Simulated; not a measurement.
System: Pt wire along [111], 13 atoms a period.

The cell holds 13 atoms: 13 Pt. Cell: a = 12.414 Å, b = 11.662 Å, c = 6.322 Å, α = 90.0°, β = 90.0°, γ = 90.0°. Vacuum lies along a and b. The structure's axis is c.

```xyz
13
Lattice="12.4140 0.0000 0.0000 0.0000 11.6620 0.0000 0.0000 0.0000 6.3216" Properties=species:S:1:pos:R:3
Pt    4.8504    3.4874    6.3185
Pt    6.2072    5.8311    0.0000
Pt    7.5640    3.4874    6.3185
Pt    8.9219    5.8311    0.0000
Pt    4.7985    5.0206    2.1404
Pt    6.2072    7.4543    2.1439
Pt    7.6159    5.0206    2.1404
Pt    4.7985    6.6416    4.1812
Pt    6.2072    4.2080    4.1777
Pt    7.6159    6.6416    4.1812
Pt    3.4925    5.8311    0.0000
Pt    4.8504    8.1749    0.0031
Pt    7.5640    8.1749    0.0031
```

Method: DFT PBE, plane waves, PAW; bands of a perfect wire; PAW set soft_1. Run with cutoff 420 eV, 1×1×13 k-mesh, Fermi-Dirac occupations, smearing width 0.05 eV, PAW set soft 1. Spin-orbit coupling is left out.

Predict the electronic bands.

An even count of 234 valence electrons could fill 117 bands, but bands overlap in energy here, so the system is a metal. Of the bands kept, 3 cross the Fermi level on this path.

The electronic bands at the labelled points (eV, zero at the Fermi level; # counts the bands kept):

| point | #56 | #57 | #58 | #59 | #60 | #61 | #62 | #63 |
| --- | --- | --- | --- | --- | --- | --- | --- | --- |
| Γ | -0.25 | -0.25 | -0.07 | 0.14 | 0.14 | 0.24 | 0.29 | 0.37 |
| halfway | -0.16 | -0.16 | -0.10 | -0.07 | 0.05 | 0.06 | 0.06 | 0.61 |
| Z | -0.24 | -0.07 | -0.05 | -0.05 | -0.03 | -0.03 | 0.09 | 0.54 |

The run (SCF, bands and DOS, PBE, Pt, 13 atoms, k-mesh 1×1×13, cutoff 420 eV) took 2.3 min on 4 threads of Arm Neoverse V1, shared host.

[Logs are printed without paths, hosts, clocks, repeated set-up lines and the standing remarks that a program may print on its own settings, such as how far it seeks lower states.]

[Hosts, paths, dates, database ids (printed as entryN), source tags and the programs' standing remarks are cut or masked in the printed files.]
